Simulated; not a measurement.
# Decaying states in the gap of B2Br3F3, part 2 of 3

Aim: relax a made-up compound, B2Br3F3, and see how good a tunnel barrier it would be. It is built by putting F for part of the Br in the BBr3 structure of space group P6_3/m, with the volume rescaled by atomic radii. The parent structure comes from the Materials Project.

PBE DFT, plane waves, PAW files (the session's first sound run).

So far. Step 2 (Cell and atoms at rest): The largest force component on a free atom ends at 0.011 eV/Å.

The structure was built from a prototype and need not be the compound's stable phase.

## 3. The bulk crystal and its band edges

The energy window and the wavevectors of the next steps follow from the band edges, so these are searched first, off the mesh as well.

File input.yaml:

```yaml
crystal:
  lattice:
    - [6.6368724039, 0.0095665499, 0.0]
    - [-3.3101513268, 6.1013509617, 0.0]
    - [0.0, 0.0, 6.6951667254]
  atoms:
    - { symbol: B, position: [0.2291627169, 0.6822744136, 0.25] }
    - { symbol: B, position: [0.7996002321, 0.319361451, 0.75] }
    - { symbol: F, position: [0.0801731882, 0.4703197442, 0.25] }
    - { symbol: Br, position: [0.768894901, 0.0316925937, 0.75] }
    - { symbol: Br, position: [0.5398602537, 0.3684651402, 0.75] }
    - { symbol: F, position: [0.4503543005, 0.7425916232, 0.25] }
    - { symbol: Br, position: [0.1242906519, 0.8950214786, 0.25] }
    - { symbol: F, position: [1.0076637556, 0.4902735556, 0.75] }
kpoints:
  mp_grid: { grid: [6, 6, 4] }
  band_path: { path: [VBM, CBM], npoints: 30 }
scf:
  occupations: { method: fixed }
hamiltonian:
  xc: pbe
output:
  eigenvalues: true
  write_potential: true
  write_density: true
  volumetric_format: npy
  elf: true
```

Launch:

```sh
$ dft run input.yaml --threads 2 --pin off --max-ram 4096MiB --backend cpu --events-out ev --progress --plain --runs-dir out
```

Numbers of over 12 decimals in the logs are rounded to 6 here.

Output:

```text
[...]
Crystal: 8 atoms, lattice volume = 271.325 Å³
Basis set: ecut = 420 eV, 5293 PW (Γ)
Bands: 32, of which v1, the nominal top of the filled ones, is band 24 counted from 1 (23 counted from 0)
Symmetry: 2 space group operations
[...]
k-points: 60 of 144 (time reversal used)
[...]
SCF iter   1: F=—  HF=-11091.409386 eV  |F-HF|=—  |Δ(HF+E_count)|=         —  Δρ=2.97e-3  dr2=3.83e-2  ethr=1.77e-3  ⟨swp⟩=5.9  Hψ=8843  notcnv=0  defer=328
[...]
SCF iter   8: F=-11091.397522 eV  HF=-11091.397522 eV  |F-HF|=1.50e-8  |Δ(HF+E_count)|=   1.35e-7  Δρ=4.38e-6  dr2=3.72e-8  ethr=2.08e-10  ⟨swp⟩=11.7  Hψ=10289  notcnv=0
SCF 1 converged in 8 iterations: F = -11091.397522 eV  dr2 = 3.72e-8
[...]
NSCF: frozen V_eff on 80 k-points
[...]
WARN: The input density's exchange-correlation potential varies sharply where the density is thin. Do not read a vacuum level from v_tot or v_xc, or from such a field of the output density. On a cell that repeats whose density bears no net charge and no dipole along the vacuum's axis use v_es (v_loc + v_h of the components); under efield.dipole_correction with no amplitude use v_es + v_field, which holds any external [...]
SCF converged after 8 iterations
Free energy (F): -11091.397522 eV
[...]
Internal energy: -11091.397522 eV  (E = F + TS)
E sigma→0 (E₀):  -11091.397522 eV
Fermi energy:    -2.426949 eV
[...]
--- Band table (eV; the first three rows and the last of 60) ---
  k-point 0: bands = [... 20 lower, -3.1466, -2.8834, -2.7870, -2.6081, 2.3821, 2.6545, 3.2727, 4.3607, ... 4 higher]
  k-point 1: bands = [... 20 lower, -3.1796, -2.9120, -2.7756, -2.6005, 2.3421, 2.9739, 3.2502, 4.2451, ... 4 higher]
  k-point 2: bands = [... 20 lower, -3.1680, -2.9392, -2.7691, -2.5930, 2.3155, 3.2260, 3.5315, 3.8889, ... 4 higher]
  k-point 59: bands = [... 20 lower, -3.1495, -3.0034, -2.8409, -2.4333, 2.4683, 3.2302, 4.1011, 4.8007, ... 4 higher]
```

Elapsed: 74 s, on 2 threads of Arm Neoverse V2, shared host; peak memory 0.78 GiB.

This step gave:

```
free energy         : -11091.3975 eV
Fermi energy        : -2.427 eV
gap on the k-mesh   : 4.742 eV
gap on path         : 4.742 eV, by band count; negative where bands overlap
direct gap on path  : 4.909 eV
edge places on path : 0, 1.019 1/A along the path
```

The electronic bands at the labelled points (eV, zero at the Fermi level (highest filled level under fixed occupations); v1 is the highest filled band, c1 the lowest empty one):

| point | v4 | v3 | v2 | v1 | c1 | c2 | c3 | c4 |
| --- | --- | --- | --- | --- | --- | --- | --- | --- |
| VBM | -0.88 | -0.45 | -0.42 | 0.00 | 4.91 | 5.76 | 6.20 | 6.58 |
| halfway | -0.72 | -0.52 | -0.37 | -0.09 | 4.84 | 5.70 | 6.14 | 6.80 |
| CBM | -0.74 | -0.51 | -0.34 | -0.17 | 4.74 | 5.65 | 5.96 | 6.32 |

Electrostatic potential energy in the ab plane at fractional z = 0.250, with atoms of B and F and Br within 0.2 Å of it. With pseudopotentials it is smooth inside the atoms' cores, unlike the true potential.

Ten even steps from '_' (-62 eV) to '@' (5 eV), each cell a mean:
```
%%::____::##@@@@@@@@@@@@@@@@@@@@@@@@
==______--%%@@@@@@@@@@@@@@@@@@@@@@%%
::____..**%%%%@@####@@@@@@@@@@@@@@%%
==..--******##++----##@@@@@@@@@@@@%%
%%####++..::==::::==@@@@@@@@@@@@@@@@
@@%%**..__::==--==%%@@@@@@@@@@@@@@@@
@@%%++::::**%%##@@@@@@@@@@@@@@@@@@@@
@@##==++##%%@@@@@@@@@@@@@@@@@@@@@@@@
**::::++@@@@@@@@@@@@@@@@@@@@@@@@@@@@
--::--##@@@@@@@@@@@@@@@@@@@@@@@@@@%%
====##@@@@@@@@@@@@@@@@@@@@@@@@@@@@%%
%%@@@@@@@@@@@@@@@@@@@@@@@@@@@@@@@@@@
@@@@@@@@@@@@@@@@@@@@@@@@@@@@@@@@@@@@
@@@@@@@@@@@@@@@@@@@@@@@@@@@@@@@@@@@@
@@@@@@@@@@@@@@@@@@@@@@@@@@@@@@@@@@@@
@@@@@@@@@@@@@@@@@@@@@@@@@@@@@@@@@@@@
@@@@@@%%%%@@@@@@@@@@@@@@@@@@@@@@@@@@
@@%%++--++%%@@@@@@@@@@@@@@@@@@@@@@@@
```
Columns run along a (6.6 Å; values clipped at the 3rd and 97th percentile), rows up along b (6.9 Å). Atoms in or near the plane, at fractional coordinates: B at (0.23, 0.68), F at (0.08, 0.47), F at (0.45, 0.74), Br at (0.12, 0.90).

ELF in the ab plane at fractional z = 0.250, with atoms of B and F and Br within 0.2 Å of it. It is the smooth field of the valence electrons, not physical close to the nuclei.

Ten even steps from '0' (0.00) to '9' (0.92), each cell a mean:
```
873389610122000037
920177303664100269
821586248985100589
977984577884001799
888833866873003799
555204888851003676
135423687520002321
368841244200000000
877840000000000015
867840000000000148
888620000000000268
876300000000000257
431000000000000124
000001210000000001
000245542000000000
014688863000000000
257999862000000000
689999840000000003
```
Columns run along a (6.6 Å), rows up along b (6.9 Å). Atoms in or near the plane, at fractional coordinates: B at (0.23, 0.68), F at (0.08, 0.47), F at (0.45, 0.74), Br at (0.12, 0.90).

Valence density in the ab plane at fractional z = 0.250, with atoms of B and F and Br within 0.2 Å of it. It is the smooth field of the valence electrons, not physical close to the nuclei.

Values in e/Å³, 10 rows by 16 columns, each cell a mean:
```
 1  1  1  1  1  0  0  0  0  0  0  0  0  0  0  0
 1  1  1  1  1  0  1  3  2  1  0  0  0  0  0  1
 1  1  1  1  1  2  6 10  4  0  0  0  0  0  0  0
 0  0  1  1  1  1  2  2  0  0  0  0  0  0  0  0
 2  5  4  1  0  0  0  0  0  0  0  0  0  0  0  0
 5  8  3  0  0  0  0  0  0  0  0  0  0  0  0  1
 1  0  0  0  0  0  0  0  0  0  0  0  0  0  0  0
 0  0  0  0  0  0  0  0  0  0  0  0  0  0  0  0
 0  0  0  0  0  0  0  0  0  0  0  0  0  0  0  0
 0  0  1  1  1  0  0  0  0  0  0  0  0  0  0  0
```
Columns run along a (6.6 Å), rows up along b (6.9 Å). Atoms in or near the plane, at fractional coordinates: B at (0.23, 0.68), F at (0.08, 0.47), F at (0.45, 0.74), Br at (0.12, 0.90).

The searched edges give 4.74 eV, as on the mesh.

## 4. Complex bands, plane (010)

This step: PBE DFT, plane waves, PAW files; complex bands by layer matching along the plane's normal.

The same crystal is laid in a cell whose first two vectors span the (010) plane (indices of the standard conventional cell, whose axes can be ordered otherwise than in the bulk input). At fixed energy and wavevector in the plane the solver finds all kz, real and complex. A few wavevectors are listed, (0, 0) and (0, -0.5) in units of the plane's reciprocal vectors; the slowest state needn't be among them.

File input.yaml:

```yaml
crystal:
  lattice:
    - [6.957757251, 0.0, 0.0]
    - [3.181698198, 5.824514005, 0.0]
    - [0.0, 0.0, 6.695166725]
  atoms:
    - { symbol: B, position: [0.6822744136, 0.5468883033, 0.75] }
    - { symbol: B, position: [0.319361451, 0.4802387811, 0.25] }
    - { symbol: F, position: [0.4703197442, 0.609853444, 0.75] }
    - { symbol: Br, position: [0.0316925937, 0.7372023073, 0.25] }
    - { symbol: Br, position: [0.3684651402, 0.1713951135, 0.25] }
    - { symbol: F, position: [0.7425916232, 0.7077626773, 0.75] }
    - { symbol: Br, position: [0.8950214786, 0.2292691733, 0.75] }
    - { symbol: F, position: [0.4902735556, 0.5173902, 0.25] }
kpoints:
  mp_grid: { grid: [4, 4, 4] }
scf:
  occupations: { method: fixed }
hamiltonian:
  xc: pbe
output:
  eigenvalues: true
  transmission:
    leads: [[0, 0]]
    kpoints: [[0.0, 0.0], [0.0, -0.5]]
    e_range: [-1.0, 5.74]
    de: 0.11
```

Output:

```text
[...]
Crystal: 8 atoms, lattice volume = 271.325 Å³
Basis set: ecut = 420 eV, 5293 PW (Γ)
Bands: 32, of which v1, the nominal top of the filled ones, is band 24 counted from 1 (23 counted from 0)
Symmetry: 2 space group operations
[...]
k-points: 30 of 64 (time reversal used)
[...]
SCF iter   1: F=—  HF=-11091.409014 eV  |F-HF|=—  |Δ(HF+E_count)|=         —  Δρ=2.99e-3  dr2=3.83e-2  ethr=1.77e-3  ⟨swp⟩=5.8  Hψ=4480  notcnv=0  defer=167
[...]
SCF iter   8: F=-11091.397500 eV  HF=-11091.397500 eV  |F-HF|=1.46e-8  |Δ(HF+E_count)|=   1.20e-7  Δρ=4.40e-6  dr2=3.67e-8  ethr=2.08e-10  ⟨swp⟩=11.8  Hψ=5158  notcnv=0
SCF 1 converged in 8 iterations: F = -11091.397500 eV  dr2 = 3.67e-8
[...]
transmission: 11 of 22 steps passed
transmission: 22 of 22 steps passed
SCF converged after 8 iterations
Free energy (F): -11091.397500 eV
[...]
Internal energy: -11091.397500 eV  (E = F + TS)
E sigma→0 (E₀):  -11091.397500 eV
Fermi energy:    -2.426987 eV
[...]
--- Band table (eV; the first three rows and the last of 30) ---
  k-point 0: bands = [... 20 lower, -3.1466, -2.8834, -2.7870, -2.6081, 2.3821, 2.6540, 3.2727, 4.3604, ... 4 higher]
  k-point 1: bands = [... 20 lower, -3.1796, -2.9121, -2.7756, -2.6005, 2.3421, 2.9734, 3.2502, 4.2449, ... 4 higher]
  k-point 2: bands = [... 20 lower, -3.1680, -2.9392, -2.7691, -2.5931, 2.3155, 3.2260, 3.5313, 3.8885, ... 4 higher]
  k-point 29: bands = [... 20 lower, -3.0454, -2.9458, -2.7978, -2.4780, 2.3728, 3.2237, 3.8699, 4.1422, ... 4 higher]
--- Transmission ---
  basis      : 359 plane waves across, 11 finite elements along
  points     : 2, as listed
  energies   : 62 from -1.000000 to 5.710000 eV about the Fermi level, 0.110000 eV apart; the leads are filled to 2.371235 eV, and channels, transmission and decay are at 2.410000 eV
  crystal 0  : B2F3Br3, at the sites [0, 0], period 6.6952 Å: whole cells are its period
    offset         : up to 0.0000 Å between an atom of the period and one for which it stands
    channels       : 0.000000e0 a spin
    conductance    : none, the energies end too early or step too widely for 300 K: set another output.transmission.e_range or a lower de, or, where they end at an eighth of basis.ecutwfc, a higher one
    slowest decay  : 0.5697 /Å at (0.0000, 0.0000)
```

Elapsed: 2.2 min, on 2 threads; peak memory 1.3 GiB.

Numbers from this step:

* level to which the leads are filled: 2.371 eV from the Fermi level
* decay constant at the filling level, zone centre: 0.5697 Å⁻¹
* decay constant at the filling level, slowest listed point: 0.5697 Å⁻¹

K parallel (0, 0); values up to 1.5 1/Å, a degenerate pair printed once or twice; energies at which all values exceed this have no row. Table of Im kz of the slowest decaying states by energy, zero at the highest filled level on the SCF mesh:

| energy (eV) | decay 1 (Å⁻¹) | decay 2 (Å⁻¹) | decay 3 (Å⁻¹) | decay 4 (Å⁻¹) |
| --- | --- | --- | --- | --- |
| -1.00 | 0.382 | 0.596 | 0.704 | 0.799 |
| -0.67 | 0.220 | 0.283 | 0.681 | 0.706 |
| -0.34 | 0.148 | 0.375 | 0.419 | 0.669 |
| -0.01 | 0.607 | 0.625 | 0.650 | 1.06 |
| 0.32 | 0.621 | 0.755 | 0.905 | 1.08 |
| 0.65 | 0.626 | 0.808 | 0.939 | 1.08 |
| 0.98 | 0.626 | 0.842 | 0.958 | 1.07 |
| 1.31 | 0.620 | 0.864 | 0.970 | 1.06 |
| 1.64 | 0.610 | 0.880 | 0.979 | 1.03 |
| 1.97 | 0.595 | 0.891 | 0.986 | 0.987 |
| 2.30 | 0.577 | 0.884 | 0.929 | 0.986 |
| 2.74 | 0.546 | 0.846 | 0.928 | 0.938 |
| 3.07 | 0.517 | 0.827 | 0.895 | 0.899 |
| 3.40 | 0.484 | 0.808 | 0.843 | 0.864 |
| 3.73 | 0.444 | 0.780 | 0.789 | 0.835 |
| 4.06 | 0.397 | 0.697 | 0.769 | 0.808 |
| 4.39 | 0.340 | 0.571 | 0.747 | 0.784 |
| 4.72 | 0.193 | 0.287 | 0.722 | 0.762 |
| 5.05 | 0.0669 | 0.477 | 0.694 | 0.736 |
| 5.38 | 0.539 | 0.610 | 0.662 | 0.685 |
| 5.71 | 0.139 | 0.554 | 0.625 | 0.717 |

K parallel (0, -0.5); values up to 1.5 1/Å, a degenerate pair printed once or twice; energies at which all values exceed this have no row. Im kz of the slowest decaying states against energy, zero at the highest filled level on the SCF mesh:

| energy (eV) | decay 1 (Å⁻¹) | decay 2 (Å⁻¹) | decay 3 (Å⁻¹) | decay 4 (Å⁻¹) |
| --- | --- | --- | --- | --- |
| -1.00 | 0.173 | 0.459 | 0.533 | 0.865 |
| -0.67 | 0.116 | 0.463 | 0.611 | 0.834 |
| -0.34 | 0.417 | 0.441 | 0.800 | 1.01 |
| -0.01 | 0.230 | 0.507 | 0.547 | 0.771 |
| 0.32 | 0.628 | 0.727 | 0.822 | 0.960 |
| 0.65 | 0.667 | 0.785 | 0.929 | 0.952 |
| 0.98 | 0.688 | 0.824 | 0.890 | 1.05 |
| 1.31 | 0.699 | 0.847 | 0.854 | 1.11 |
| 1.64 | 0.700 | 0.819 | 0.869 | 1.14 |
| 1.97 | 0.695 | 0.801 | 0.874 | 1.14 |
| 2.30 | 0.685 | 0.786 | 0.874 | 1.11 |
| 2.74 | 0.665 | 0.767 | 0.869 | 1.07 |
| 3.07 | 0.646 | 0.752 | 0.863 | 1.05 |
| 3.40 | 0.623 | 0.737 | 0.854 | 1.01 |
| 3.73 | 0.598 | 0.722 | 0.845 | 0.946 |
| 4.06 | 0.570 | 0.711 | 0.793 | 0.868 |
| 4.39 | 0.543 | 0.714 | 0.758 | 0.760 |
| 4.72 | 0.527 | 0.578 | 0.699 | 0.787 |
| 5.05 | 0.367 | 0.525 | 0.538 | 0.666 |
| 5.38 | 0.361 | 0.446 | 0.525 | 0.635 |
| 5.71 | 0.325 | 0.494 | 0.623 | 0.799 |

At the listed wavevectors the last open channel is at -0.45 eV and the next at +5.16 eV on the grid, wider than the gap, since narrow bands can fall between grid energies. At +2.41 eV, the grid energy nearest the filling level (the middle of the gap on the SCF mesh), the slowest state at the listed wavevectors decays with κ = 0.570 Å⁻¹, its amplitude falling by e over 1.8 Å. Through 1 nm of this crystal that state's transmission falls by exp(−2 × 0.570 Å⁻¹ × 10 Å) = 1.1e-5.

## 5. Decay over the two-dimensional zone

The listed points could miss the slowest state, so one energy near mid-gap is solved on a mesh of 8×8.

input.yaml, as its differences from that of step 4:

```diff
@@ -22,6 +22,2 @@
   eigenvalues: true
-  transmission:
-    leads: [[0, 0]]
-    kpoints: [[0.0, 0.0], [0.0, -0.5]]
-    e_range: [-1.0, 5.74]
-    de: 0.11
+  transmission: { leads: [[0, 0]], kmesh: [8, 8], e_range: [2.37, 2.38], de: 0.05 }
```

Output:

```text
[...]
Crystal: 8 atoms, lattice volume = 271.325 Å³
Basis set: ecut = 420 eV, 5293 PW (Γ)
Bands: 32, of which v1, the nominal top of the filled ones, is band 24 counted from 1 (23 counted from 0)
Symmetry: 2 space group operations
[...]
k-points: 30 of 64 (time reversal used)
[...]
SCF iter   1: F=—  HF=-11091.409014 eV  |F-HF|=—  |Δ(HF+E_count)|=         —  Δρ=2.99e-3  dr2=3.83e-2  ethr=1.77e-3  ⟨swp⟩=5.8  Hψ=4480  notcnv=0  defer=167
[...]
SCF iter   8: F=-11091.397500 eV  HF=-11091.397500 eV  |F-HF|=1.46e-8  |Δ(HF+E_count)|=   1.20e-7  Δρ=4.40e-6  dr2=3.67e-8  ethr=2.08e-10  ⟨swp⟩=11.8  Hψ=5158  notcnv=0
SCF 1 converged in 8 iterations: F = -11091.397500 eV  dr2 = 3.67e-8
[...]
transmission: 44 of 374 steps passed
transmission: 88 of 374 steps passed
[...]
transmission: 374 of 374 steps passed
SCF converged after 8 iterations
Free energy (F): -11091.397500 eV
[...]
Internal energy: -11091.397500 eV  (E = F + TS)
E sigma→0 (E₀):  -11091.397500 eV
Fermi energy:    -2.426987 eV
[...]
--- Band table (eV; the first three rows and the last of 30) ---
  k-point 0: bands = [... 20 lower, -3.1466, -2.8834, -2.7870, -2.6081, 2.3821, 2.6540, 3.2727, 4.3604, ... 4 higher]
  k-point 1: bands = [... 20 lower, -3.1796, -2.9121, -2.7756, -2.6005, 2.3421, 2.9734, 3.2502, 4.2449, ... 4 higher]
  k-point 2: bands = [... 20 lower, -3.1680, -2.9392, -2.7691, -2.5931, 2.3155, 3.2260, 3.5313, 3.8885, ... 4 higher]
  k-point 29: bands = [... 20 lower, -3.0454, -2.9458, -2.7978, -2.4780, 2.3728, 3.2237, 3.8699, 4.1422, ... 4 higher]
--- Transmission ---
  basis      : 359 plane waves across, 11 finite elements along
  points     : 34, standing for a mesh of 8 x 8
  energies   : 1 from 2.370000 to 2.370000 eV about the Fermi level; the leads are filled to 2.371235 eV, and channels, transmission and decay are at 2.370000 eV
  crystal 0  : B2F3Br3, at the sites [0, 0], period 6.6952 Å: whole cells are its period
[...]
channels       : 0.000000e0 a spin
    conductance    : none, crystal 0 has no channel at the energies, or these end too early or step too widely for 300 K: set another output.transmission.e_range or a lower de, or, where they end at an eighth of basis.ecutwfc, a higher one
    slowest decay  : 0.5724 /Å at (0.0000, 0.0000)
```

Wall time 3.1 min (2 threads); peak memory 1.3 GiB.

This step gave:

| Item | Value |
| --- | --- |
| least decay constant on the mesh | 0.5724 Å⁻¹ |

Slowest decay constant (1/Å; 0 where a channel is open) over k1 and k2. At 2.3700 eV from the Fermi level.

Values, 8 rows by 8 columns:
```
0.775 0.776 0.747 0.688 0.660 0.672 0.717 0.758
0.745 0.741 0.699 0.646 0.620 0.628 0.669 0.718
0.720 0.708 0.659 0.609 0.586 0.597 0.640 0.692
0.711 0.689 0.637 0.590 0.572 0.590 0.637 0.689
0.720 0.692 0.640 0.597 0.586 0.609 0.659 0.708
0.745 0.718 0.669 0.628 0.620 0.646 0.699 0.741
0.775 0.758 0.717 0.672 0.660 0.688 0.747 0.776
0.791 0.787 0.764 0.706 0.683 0.706 0.764 0.787
```
Columns: k1 (b1) from -0.5 to 0.375; rows upwards: k2 (b2) from -0.5 to 0.375.

The least value on the mesh is 0.572 Å⁻¹ at +2.37 eV. At that energy the listed points give about 0.572 Å⁻¹ by interpolation, so the mesh holds no clearly slower state.

(Part 2 of 3 ends here.)

[Logs are printed without paths, hosts, clocks, repeated set-up lines and the standing remarks that a program may print on its own settings, such as how far it seeks lower states.]

[Hosts, paths, dates, database ids (printed as entryN), source tags and the programs' standing remarks are cut or masked in the printed files.]
